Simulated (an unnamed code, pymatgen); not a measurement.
# An unknown phase: cell and symmetry from its lines

The list is the powder pattern of one crystalline phase, taken with Ag Kα (mean) X-rays, λ = 0.560885 Å. Its formula is AlGa2. Its calculated density is 5.32 g/cm³.

The pattern is calculated, not measured: kinematic powder X-ray diffraction, neutral independent atoms without anomalous dispersion, Lorentz-polarisation factor of an unpolarised beam without monochromator (pymatgen; no thermal factor). Listed are lines of intensity 1 or more between 1° and 40°, the first 28.

```tsv
2θ (°)	I
7.900	8.2
9.838	20.6
12.751	76.1
14.914	100.0
15.017	7.0
15.838	1.6
18.070	29.1
19.748	3.2
20.385	3.0
20.614	5.7
21.820	2.2
23.510	52.4
23.853	6.3
24.117	1.8
25.664	9.8
26.892	1.2
27.136	16.3
27.545	1.1
28.475	1.9
28.754	13.3
29.811	11.6
29.865	1.6
30.087	11.2
32.994	1.2
33.141	1.1
35.081	12.3
35.320	6.0
36.611	2.6
```

Q: What are the crystal system, the lattice parameters and the possible space groups?

The lines index on tetragonal axes, where 1/d² = (h² + k²)/a² + l²/c². Least squares over the listed lines gives 1/a² = 0.078393 and 1/c² = 0.015084 Å⁻².

```
2θ (°)  1/d² obs  hkl  1/d² calc
 7.900   0.06034  002    0.06034
 9.838   0.09349  101    0.09348
12.751   0.15678  110    0.15679
14.914   0.21416  103    0.21415
15.017   0.21711  112    0.21712
15.838   0.24135  004    0.24134
18.070   0.31356  200    0.31357
19.748   0.37390  202    0.37391
20.385   0.39815  114    0.39813
20.614   0.40704  211    0.40705
21.820   0.45547  105    0.45549
23.510   0.52773  213    0.52772
23.853   0.54301  006    0.54302
24.117   0.55492  204    0.55491
25.664   0.62717  220    0.62715
26.892   0.68749  222    0.68748
27.136   0.69979  116    0.69980
27.545   0.72063  301    0.72062
28.475   0.76909  215    0.76906
28.754   0.78392  310    0.78393
29.811   0.84128  303    0.84130
29.865   0.84426  312    0.84427
30.087   0.85657  206    0.85659
32.994   1.02528  314    1.02528
33.141   1.03418  321    1.03420
35.081   1.15489  323    1.15487
35.320   1.17018  226    1.17017
36.611   1.25430  400    1.25429
```

Cell: a = 3.5716 Å, c = 8.1422 Å; volume 103.9 Å³.

All indices obey h+k+l=2n, so the lattice is body-centred (I). The space group sets no further condition on zones or rows. Absences alone leave I4, I-4, I4/m, I422, I4mm, I-4m2, I-42m and I4/mmm; intensities must choose among them.

Z = ρV/(1.6605 M) = 5.32 × 103.9/(1.6605 × 166.43) = 2.00, so Z = 2.

Structure used (AlGa2, I4/mmm (no. 139)):

| site | atom | x | y | z |
| --- | --- | --- | --- | --- |
| 4e | Ga | 1/2 | 1/2 | 0.1664 |
| 2a | Al | 0 | 0 | 0 |

The structure is made up (other elements in a known structure type) and was relaxed with DFT (r2SCAN) in that symmetry; it need not be stable.

Run times and hardware (AlGa2), all on 4 threads of AMD EPYC 9R14 (Zen 4), shared host:

| program | run | level | atoms | k-mesh | cutoff | wall time |
| --- | --- | --- | --- | --- | --- | --- |
| pymatgen | X-ray powder pattern | – | – | – | – | 1.1 s |
| unnamed code | cell relaxation | r2SCAN | 3 | 12×12×12 | 500 eV | 32 s |

[Logs are printed without paths, hosts, clocks, repeated set-up lines and the standing remarks that a program may print on its own settings, such as how far it seeks lower states.]

[A formula made up here can match a known compound.]
